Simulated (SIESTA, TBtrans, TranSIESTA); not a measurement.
# Green-function transport: two Pd(111) faces with their outer planes 4.3 Å apart, part 4 of 4

How does two Pd(111) faces with their outer planes 4.3 Å apart carry current as the voltage rises? The current runs along the third cell vector; the first and last atoms are layers of the leads.

SIESTA 5.4.2, TranSIESTA 5.4.2 and TBtrans 5.4.2; PBE, numerical atomic orbitals (SZP), PseudoDojo norm-conserving files converted to PSML; Green functions with half-infinite leads (the session's first sound run).

So far. Step 9 (The open system under bias, bias 0.4 V): The open region is not held to a fixed charge; it ends 2.1e-4 electron under neutrality, which is small. Between means over 1.5 Å inside either lead (below z = 12.5 and above 16.8 Å) the potential energy changes by 92.8 % of the bias. Step 10 (Transmission and current under bias, bias 0.4 V): The current is 3.70 μA for both spins, so I/V is 0.119 G0. TBtrans prints one spin, half of that.

In doubt: a PseudoDojo file used here is known to give poor structures and forces, which bears on pressures, cells, forces and phonons.

## 12. The open system under bias, bias 0.7 V

This step: PBE, numerical atomic orbitals (SZP), PseudoDojo norm-conserving files converted to PSML; open system by non-equilibrium Green functions (TranSIESTA 5.4.2).

The bias moves on to 0.7 V from the last converged density.

File DEV.fdf:

```
SystemLabel DEV
NumberOfAtoms 12
NumberOfSpecies 1
%block ChemicalSpeciesLabel
  1 46 Pd
%endblock ChemicalSpeciesLabel
LatticeConstant 1.0 Ang
%block LatticeVectors
  2.786001 0.000000 0.000000
  1.393000 2.412747 0.000000
  0.000000 0.000000 29.322361
%endblock LatticeVectors
AtomicCoordinatesFormat Ang
%block AtomicCoordinatesAndAtomicSpecies
  0.000000 0.000000 1.137380 1
  1.393000 0.804249 3.412140 1
  2.786001 1.608498 5.686900 1
  0.000000 0.000000 7.961660 1
  1.393000 0.804249 10.236420 1
  2.786001 1.608498 12.511180 1
  0.000000 0.000000 16.811180 1
  1.393000 0.804249 19.085940 1
  2.786001 1.608498 21.360700 1
  0.000000 0.000000 23.635461 1
  1.393000 0.804249 25.910221 1
  2.786001 1.608498 28.184981 1
%endblock AtomicCoordinatesAndAtomicSpecies
XC.Functional GGA
XC.Authors PBE
PAO.BasisSize SZP
PAO.EnergyShift 0.01 Ry
PAO.SplitNorm 0.15
Mesh.Cutoff 300 Ry
ElectronicTemperature 300 K
Spin non-polarized
MaxSCFIterations 120
SCF.MustConverge true
SCF.DM.Tolerance 0.002
SCF.H.Tolerance 0.03 eV
TS.SCF.DM.Tolerance 0.0001
TS.SCF.H.Tolerance 3.675e-04 Ry
SCF.Mixer.Method Pulay
SCF.Mixer.Weight 0.05
SCF.Mixer.History 4
WriteMullikenPop 1
%block kgrid.MonkhorstPack
  10 0 0 0.0
  0 10 0 0.0
  0 0 2 0.0
%endblock kgrid.MonkhorstPack
%block TS.Elecs
  Left
  Right
%endblock TS.Elecs
%block TS.Elec.Left
  HS ELEC.TSHS
  DM-init bulk
  chemical-potential Left
  semi-inf-direction -A3
  electrode-position 1
  bulk true
  Eta 0.0001 eV
  Out-of-core true
  tbt.Out-of-core false
%endblock TS.Elec.Left
%block TS.Elec.Right
  HS ELEC.TSHS
  DM-init bulk
  chemical-potential Right
  semi-inf-direction +A3
  electrode-position end -1
  bulk true
  Eta 0.0001 eV
  Out-of-core true
  tbt.Out-of-core false
%endblock TS.Elec.Right
%block TS.ChemPots
  Left
  Right
%endblock TS.ChemPots
%block TS.ChemPot.Left
  mu V/2
  contour.eq
    begin
      C-Left
      T-Left
    end
%endblock TS.ChemPot.Left
%block TS.Contour.C-Left
  part circle
  from -110.0 eV + V/2 to -10 kT + V/2
  points 40
  method g-legendre
%endblock TS.Contour.C-Left
%block TS.Contour.T-Left
  part tail
  from prev to inf
  points 10
  method g-fermi
%endblock TS.Contour.T-Left
%block TS.ChemPot.Right
  mu -V/2
  contour.eq
    begin
      C-Right
      T-Right
    end
%endblock TS.ChemPot.Right
%block TS.Contour.C-Right
  part circle
  from -110.0 eV - V/2 to -10 kT - V/2
  points 40
  method g-legendre
%endblock TS.Contour.C-Right
%block TS.Contour.T-Right
  part tail
  from prev to inf
  points 10
  method g-fermi
%endblock TS.Contour.T-Right
TS.Elecs.Neglect.Principal true
TS.Contours.Eq.Pole 2.5 eV
%block TS.Contours.nEq
  neq
%endblock TS.Contours.nEq
%block TS.Contour.nEq.neq
  part line
  from -|V|/2 - 5 kT to |V|/2 + 5 kT
  delta 0.02 eV
  method mid-rule
%endblock TS.Contour.nEq.neq
Diag.ParallelOverK true
SaveElectrostaticPotential true
DM.UseSaveDM true
SolutionMethod transiesta
TS.Voltage 0.7 eV
TS.SCF.dQ.Converge false
TS.Contours.nEq.Eta 0.005 eV
```

On the command line:

```console
OMP_NUM_THREADS=1 mpirun -n 4 siesta DEV.fdf > main.scf0.7.out
```

Log:

```text
[set-up: chosen lines alone; mixer, timer, moment and ruler lines and repeats of a warning are left out throughout]
                           *  WELCOME TO SIESTA  *
reinit: Reading from file DEV.fdf
reinit: System Label: DEV
Semicore shell(s) with  8 electrons included in the valence for Pd
# WARNING: This information might be incomplete!
siesta: System type = bulk
initatomlists: Number of atoms, orbitals, and projectors:     12   156   216
redata: Spin configuration                          = none
redata: Mesh Cutoff                                 =   300.0000 Ry
redata: Max. number of SCF Iter                     =      120
Total number of electrons:   216.000000
siesta: k-grid: Number of k-points = 116
Electrode: Left has very few k-points in the semi-infinite direction, at least 20 is recommended.
ts: Voltage                                         =    0.7000 Volts
ts: Electronic temperature                          =  300.000000 K
ts: Solution method                                 =    BTD
ts:           >> Electrodes <<
ts: >> Left
ts:   Semi-infinite direction for electrode         = negative wrt. E3
ts:   Chemical shift                                =    0.350000 eV
ts:   Electronic temperature                        =  300.000000 K
ts:   Bulk H, S in electrode region                 =    T
ts: >> Right
ts:   Semi-infinite direction for electrode         = positive wrt. E3
ts:   Chemical shift                                =   -0.350000 eV
ts:   Electronic temperature                        =  300.000000 K
ts:   Bulk H, S in electrode region                 =    T
ts:            >> Residual contour <<
ts:    Number of poles                              =   16
ts:    Number of poles                              =   16
ts:          >> Equilibrium contour <<
ts:         >> non-Equilibrium contour <<
 Left principal cell is perfect!
 Right principal cell is perfect!
Attempting to read DM, EDM from TSDE file... Succeeded...
                     *  WELCOME TO TRANSIESTA  *
InitMesh: MESH = 30 x 30 x 320 = 288000
InitMesh: Mesh cutoff (required, used) =   300.000   329.158 Ry
[...]
transiesta: Charge distribution, target =    216.00000
Total charge                  [Q]  :    215.99983
Device                        [D]  :    107.73522
Left                          [E1] :    53.73661
Left                 / device [C1] :     0.26437
Right                         [E2] :    53.73661
Right                / device [C2] :     0.26363
Other                         [O]  :      0.26339
Excess charge                [dQ]  : -1.65726E-04
ts-q:         D        E1        C1        E2        C2         dQ
ts-q:   107.439    53.737     0.310    53.737     0.184 -0.330E+00
[...]
iscf     Eharris(eV)        E_KS(eV)     FreeEng(eV)     dDmax    Ef(eV) dHmax(eV)
ts-scf:    1   -51681.955577   -51750.037924   -51750.037924  0.088270 -6.401259 58.788524
ts-q:   156.107    53.737  -109.104    53.737     0.516 -0.607E+02
ts-scf:    2   301945.749302    58230.000130    58230.000130 41.824632 -6.401259**********
[... further lines left out ...]
ts-scf:  118   -51783.988179   -51783.993767   -51783.993767  0.000254 -6.401259  0.085628
ts-q:   107.735    53.737     0.264    53.737     0.263 -0.154E-02
ts-scf:  119   -51783.939706   -51783.967194   -51783.967194  0.000352 -6.401259  0.064857
ts-q:   107.736    53.737     0.264    53.737     0.263  0.399E-04
ts-scf:  120   -51783.998610   -51783.982517   -51783.982517  0.000301 -6.401259  0.060363
SCF_NOT_CONV: SCF did not converge in maximum number of steps (required).
[...]
Stopping Program from Node:    0
```

The job ended after 8.6 min (4 MPI ranks of Arm Neoverse V1, shared host; peak memory 0.8 GiB).

The run stopped without converging, so none of its numbers is a property of the system.

Under bias the cycle did not settle; smaller steps in voltage or gentler mixing are the usual cure. The sweep ends here.

## 13. The I-V curve

This step: PBE, numerical atomic orbitals (SZP), PseudoDojo norm-conserving files converted to PSML; open system by non-equilibrium Green functions (SIESTA post-processed).

The currents of all voltages are gathered, beside the estimate that a fixed zero-bias T(E) would give.

The current through one cell, both spins by bias:

| bias (V) | self-consistent (μA) | from the zero-bias transmission (μA) |
| --- | --- | --- |
| 0.000 | 0 | 0 |
| 0.100 | 0.992 | 1.05 |
| 0.200 | 1.95 | 2.12 |
| 0.400 | 3.70 | 4.33 |

## 14. Self-consistent junction, 0 V: shift = 0.002

This step: PBE, numerical atomic orbitals (SZP), PseudoDojo norm-conserving files converted to PSML; open system by non-equilibrium Green functions (TranSIESTA 5.4.2).

Changed here: energy shift 0.002 Ry. The energy shift sets how far the orbitals reach: a smaller one gives longer tails, which matter for tunnelling. The electrode was run again at this level first.

DEV.fdf, as its differences from that of step 12:

```diff
@@ -30,3 +30,3 @@
 PAO.BasisSize SZP
-PAO.EnergyShift 0.01 Ry
+PAO.EnergyShift 0.002 Ry
 PAO.SplitNorm 0.15
@@ -35,3 +35,3 @@
 Spin non-polarized
-MaxSCFIterations 120
+MaxSCFIterations 200
 SCF.MustConverge true
@@ -40,6 +40,6 @@
 TS.SCF.DM.Tolerance 0.0001
-TS.SCF.H.Tolerance 3.675e-04 Ry
+TS.SCF.H.Tolerance 2.205e-04 Ry
 SCF.Mixer.Method Pulay
 SCF.Mixer.Weight 0.05
-SCF.Mixer.History 4
+SCF.Mixer.History 10
 WriteMullikenPop 1
@@ -135,3 +135,3 @@
 SolutionMethod transiesta
-TS.Voltage 0.7 eV
+TS.Voltage 0 eV
 TS.SCF.dQ.Converge false
```

On the command line:

```console
OMP_NUM_THREADS=1 mpirun -n 4 siesta DEV.fdf > main.v0.scf0.out
```

Log:

```text
[...]
initatomlists: Number of atoms, orbitals, and projectors:     12   156   216
siesta: k-grid: Number of k-points = 116
ts: Voltage                                         =    0.0000 Volts
Attempting to read DM, EDM from TSDE file... Failed...
Attempting to read DM from file... Failed...
InitMesh: MESH = 30 x 30 x 320 = 288000
[...]
iscf     Eharris(eV)        E_KS(eV)     FreeEng(eV)     dDmax    Ef(eV) dHmax(eV)
[...]
ts-scf:   11   -51807.170755   -51807.180673   -51807.180673  0.000270 -8.108289  0.006728
[...]
ts-scf:   13   -51807.196450   -51807.188878   -51807.188878  0.000101 -8.108289  0.003021
ts-q:   107.787    53.782     0.215    53.782     0.215 -0.179E-03
ts-scf:   14   -51807.189215   -51807.189047   -51807.189047  0.000006 -8.108289  0.002128
[...]
SCF Convergence by DM+H criterion
max |DM_out - DM_in|         :     0.0000057057
max |H_out - H_in|      (eV) :     0.0021276031
     Q(TS) - Q(dev)          :    -0.0001791379
SCF cycle converged after 14 iterations
Total charge                  [Q]  :    215.99982
Excess charge                [dQ]  : -1.79138E-04
siesta:         Total =  -44233.499060
siesta:         Fermi =      -8.108289
Job completed
```

Wall time 1.9 min (4 MPI ranks); peak memory 1 GiB.

Numbers from this step:

| Quantity | Value |
| --- | --- |
| excess charge of the open region | -1.79e-4 e |

The open region is not held to a fixed charge; it ends 1.8e-4 electron under neutrality, which is small.

## 15. Transmission at zero bias: shift = 0.002

This step: PBE, numerical atomic orbitals (SZP), PseudoDojo norm-conserving files converted to PSML; open system by non-equilibrium Green functions (TBtrans 5.4.2).

File TBT.fdf:

```
TS.Voltage 0 eV
%block TBT.k
  18 0 0 0.0
  0 18 0 0.0
  0 0 1 0.0
%endblock TBT.k
%block TBT.Contour.line
  from -1.02 eV to 1.02 eV
  delta 0.04 eV
  method mid-rule
%endblock TBT.Contour.line
TBT.T.Bulk true
TBT.DOS.Gf true
TBT.T.Eig 0
TBT.Elecs.Eta 0.0001 eV
%include DEV.fdf
```

On the command line:

```console
OMP_NUM_THREADS=1 mpirun -n 4 tbtrans TBT.fdf > main.v0.tbt0.out
```

Log:

```text
[set-up: chosen lines alone; mixer, timer, moment and ruler lines and repeats of a warning are left out throughout]
                           *  WELCOME TO TBtrans  *
reinit: Reading from file TBT.fdf
reinit: System Label: DEV
tbt: Number of transport k-points = 164
tbt: Electronic temperature (reference)             =  300.0000 K
tbt: No applied bias
tbt:           >> Electrodes <<
tbt: >> Left
tbt:   Chemical shift                               =    0.000000 eV
tbt:   Electronic temperature                       =  300.000000 K
[...]
Overlap          :  S(33,6364)|@R=2 = -0.135E-05
 Right principal cell is extending out with 240 elements:
    Atom 1 connects with atom 3
    Orbital 7 connects with orbital 33
    Hamiltonian value: |H(7,9822)|@R=-2 =  0.908E-03 eV
    Overlap          :  S(7,9822)|@R=-2 = -0.135E-05
Region (6): [A]-device
  [ 4 -- 9 ]
  [ 1 -- 3 ]
  [ 4 -- 6 ]
  [ 10 -- 12 ]
  [ 7 -- 9 ]
Region (3): [TRI] device region
tbt: [memory] sum of electrode and sparse: 5.551 MB
tbt: Estimated file size of DEV.TBT.nc: 5.083 MB
[...]
Currents (ensure entire Fermi function window):
Left -> Right, V [V] / I [A]:  0.00000     V /  0.00000     A
Left -> Right, V [V] / P [W]:  0.00000     V /  0.00000     W
```

Wall time 22 s (4 MPI ranks); peak memory 0.2 GiB.

This step gave:

```yaml
transmission_at_the_fermi_level: 0.1269
open_channels_of_the_lead: 1.370
conductance: 0.1292 G₀
conductance_per_area: 1.49e14 S/m²
```

One spin. The transmission by energy, zero at the Fermi level:

energy (eV), transmission and a bar from the least value:
```
   -1.000      0.166 ##############
   -0.960      0.145 ##########
   -0.880      0.149 ###########
   -0.840      0.215 #########################
   -0.800      0.230 ############################
   -0.720      0.213 ########################
   -0.680      0.220 ##########################
   -0.640      0.240 ##############################
   -0.560      0.194 ####################
   -0.520      0.182 ##################
   -0.440      0.187 ###################
   -0.400      0.174 ################
   -0.360      0.184 ##################
   -0.280      0.198 #####################
   -0.240      0.195 #####################
   -0.200      0.178 #################
   -0.120      0.157 ############
   -0.080      0.168 ###############
   -0.040      0.133 ########
    0.000      0.127 ######
    0.040      0.116 ####
    0.080      0.130 #######
    0.120      0.105 ##
    0.200      0.100 
    0.240      0.098 
    0.280      0.097 
    0.360      0.098 
    0.400      0.098 
    0.440      0.099 
    0.520      0.100 #
    0.560      0.100 #
    0.640      0.102 #
    0.680      0.104 #
    0.720      0.106 ##
    0.800      0.110 ###
    0.840      0.112 ###
    0.880      0.113 ###
    0.960      0.117 ####
    1.000      0.118 ####
```

The conductance is 0.129 G0, 3.6 % under that of the case first run. Per area that is a resistance of 0.00672 Ω µm², or 6.07 fΩ m² once the contact resistance of the lead's 1.350 channels (thermal mean) is taken off.

## 16. The open system under bias

This step: PBE, numerical atomic orbitals (SZP), PseudoDojo norm-conserving files converted to PSML; open system by non-equilibrium Green functions (TranSIESTA 5.4.2).

At this level the bias starts from its own zero-bias density: 0.1 V.

DEV.fdf, as its differences from that of step 14:

```diff
@@ -35,3 +35,3 @@
 Spin non-polarized
-MaxSCFIterations 200
+MaxSCFIterations 120
 SCF.MustConverge true
@@ -40,6 +40,6 @@
 TS.SCF.DM.Tolerance 0.0001
-TS.SCF.H.Tolerance 2.205e-04 Ry
+TS.SCF.H.Tolerance 3.675e-04 Ry
 SCF.Mixer.Method Pulay
 SCF.Mixer.Weight 0.05
-SCF.Mixer.History 10
+SCF.Mixer.History 4
 WriteMullikenPop 1
@@ -135,3 +135,3 @@
 SolutionMethod transiesta
-TS.Voltage 0 eV
+TS.Voltage 0.1 eV
 TS.SCF.dQ.Converge false
```

On the command line:

```console
OMP_NUM_THREADS=1 mpirun -n 4 siesta DEV.fdf > main.v0.scf0.1.out
```

Log:

```text
[set-up: chosen lines alone; mixer, timer, moment and ruler lines and repeats of a warning are left out throughout]
                           *  WELCOME TO SIESTA  *
reinit: Reading from file DEV.fdf
reinit: System Label: DEV
Semicore shell(s) with  8 electrons included in the valence for Pd
# WARNING: This information might be incomplete!
siesta: System type = bulk
initatomlists: Number of atoms, orbitals, and projectors:     12   156   216
redata: Spin configuration                          = none
redata: Mesh Cutoff                                 =   300.0000 Ry
redata: Max. number of SCF Iter                     =      120
Total number of electrons:   216.000000
siesta: k-grid: Number of k-points = 116
Electrode: Left has very few k-points in the semi-infinite direction, at least 20 is recommended.
ts: Voltage                                         =    0.1000 Volts
ts: Electronic temperature                          =  300.000000 K
ts: Solution method                                 =    BTD
ts:           >> Electrodes <<
ts: >> Left
ts:   Semi-infinite direction for electrode         = negative wrt. E3
ts:   Chemical shift                                =    0.050000 eV
ts:   Electronic temperature                        =  300.000000 K
ts:   Bulk H, S in electrode region                 =    T
ts: >> Right
ts:   Semi-infinite direction for electrode         = positive wrt. E3
ts:   Chemical shift                                =   -0.050000 eV
ts:   Electronic temperature                        =  300.000000 K
ts:   Bulk H, S in electrode region                 =    T
ts:            >> Residual contour <<
ts:    Number of poles                              =   16
ts:    Number of poles                              =   16
ts:          >> Equilibrium contour <<
ts:         >> non-Equilibrium contour <<
 Left principal cell is extending out with 240 elements:
    Atom 3 connects with atom 1
    Orbital 33 connects with orbital 7
    Hamiltonian value: |H(33,6364)|@R=2 =  0.908E-03 eV
    Overlap          :  S(33,6364)|@R=2 = -0.135E-05
 Right principal cell is extending out with 240 elements:
    Atom 1 connects with atom 3
    Orbital 7 connects with orbital 33
    Hamiltonian value: |H(7,9822)|@R=-2 =  0.908E-03 eV
    Overlap          :  S(7,9822)|@R=-2 = -0.135E-05
Attempting to read DM, EDM from TSDE file... Succeeded...
                     *  WELCOME TO TRANSIESTA  *
InitMesh: MESH = 30 x 30 x 320 = 288000
InitMesh: Mesh cutoff (required, used) =   300.000   329.158 Ry
[...]
transiesta: Charge distribution, target =    216.00000
Total charge                  [Q]  :    215.99983
Device                        [D]  :    107.78737
Left                          [E1] :    53.78241
Left                 / device [C1] :     0.21503
Right                         [E2] :    53.78241
Right                / device [C2] :     0.21502
Other                         [O]  :      0.21759
Excess charge                [dQ]  : -1.73921E-04
ts-q:         D        E1        C1        E2        C2         dQ
ts-q:   107.722    53.782     0.241    53.782     0.180 -0.751E-01
[...]
iscf     Eharris(eV)        E_KS(eV)     FreeEng(eV)     dDmax    Ef(eV) dHmax(eV)
ts-scf:    1   -51792.121478   -51801.972547   -51801.972547  0.038411 -8.108289 20.363083
ts-q:   172.945    53.782  -135.780    53.782     0.396 -0.707E+02
ts-scf:    2   389479.730506    87127.987981    87127.987981 21.085789 -8.108289**********
[... further lines left out ...]
ts-scf:  118   -39354.307766   -49753.364072   -49753.364072  1.059731 -8.108289677.025997
ts-q:   136.460    53.782   -70.173    53.782     0.091 -0.418E+02
ts-scf:  119    65186.885854   -17141.115944   -17141.115944  7.264847 -8.108289**********
ts-q:   108.248    53.782     0.362    53.782     0.460  0.853E+00
ts-scf:  120   -51581.732203   -51794.867892   -51794.867892  7.183970 -8.108289 51.852545
SCF_NOT_CONV: SCF did not converge in maximum number of steps (required).
[...]
Stopping Program from Node:    1
```

Elapsed: 11 min, on 4 MPI ranks; peak memory 0.99 GiB.

No converged result was reached; the numbers in the log don't describe the system.

Under bias the cycle did not settle; smaller steps in voltage or gentler mixing are the usual cure. The sweep ends here.

## 17. Outcome

```yaml
conductance_first_run: 0.134 G₀
conductance_energy_shift_0p002_ry: 0.129 G₀
current_at_0p4_v_first_run: 3.70 μA
```

In words: The junction conducts 0.134 G0 at zero bias and carries 3.70 μA at 0.4 V. In the case first run the junction passes 9.9 % of what the lead's channels allow. At 0.4 V the self-consistent current is 0.85 times what the zero-bias transmission gives. At 0.4 V, 93 % of the bias drops between the leads' faces. The geometry stands as built, unrelaxed. In the case energy shift 0.002 Ry T(E) doesn't run one way near the Fermi level; it lies from 0.12 to 0.17 within 0.08 eV. The transverse mesh and the energy step were not refined, so the conductance is not shown to be converged. TranSIESTA warns that the electrodes have fewer than the 20 k-points along the current that it recommends. Of the session's 15 records, 1 is not shown: repeated electrode runs and relaxations, cycles of the same form as earlier ones, some side tests of settings, or summaries that rest on unsound runs.

[Logs are printed without paths, hosts, clocks, repeated set-up lines and the standing remarks that a program may print on its own settings, such as how far it seeks lower states.]

[Hosts, paths, dates, database ids (printed as entryN), source tags and the programs' standing remarks are cut or masked in the printed files.]

[The hand estimate by Mott's formula is printed only where it lies within 25 % of the full integral.]
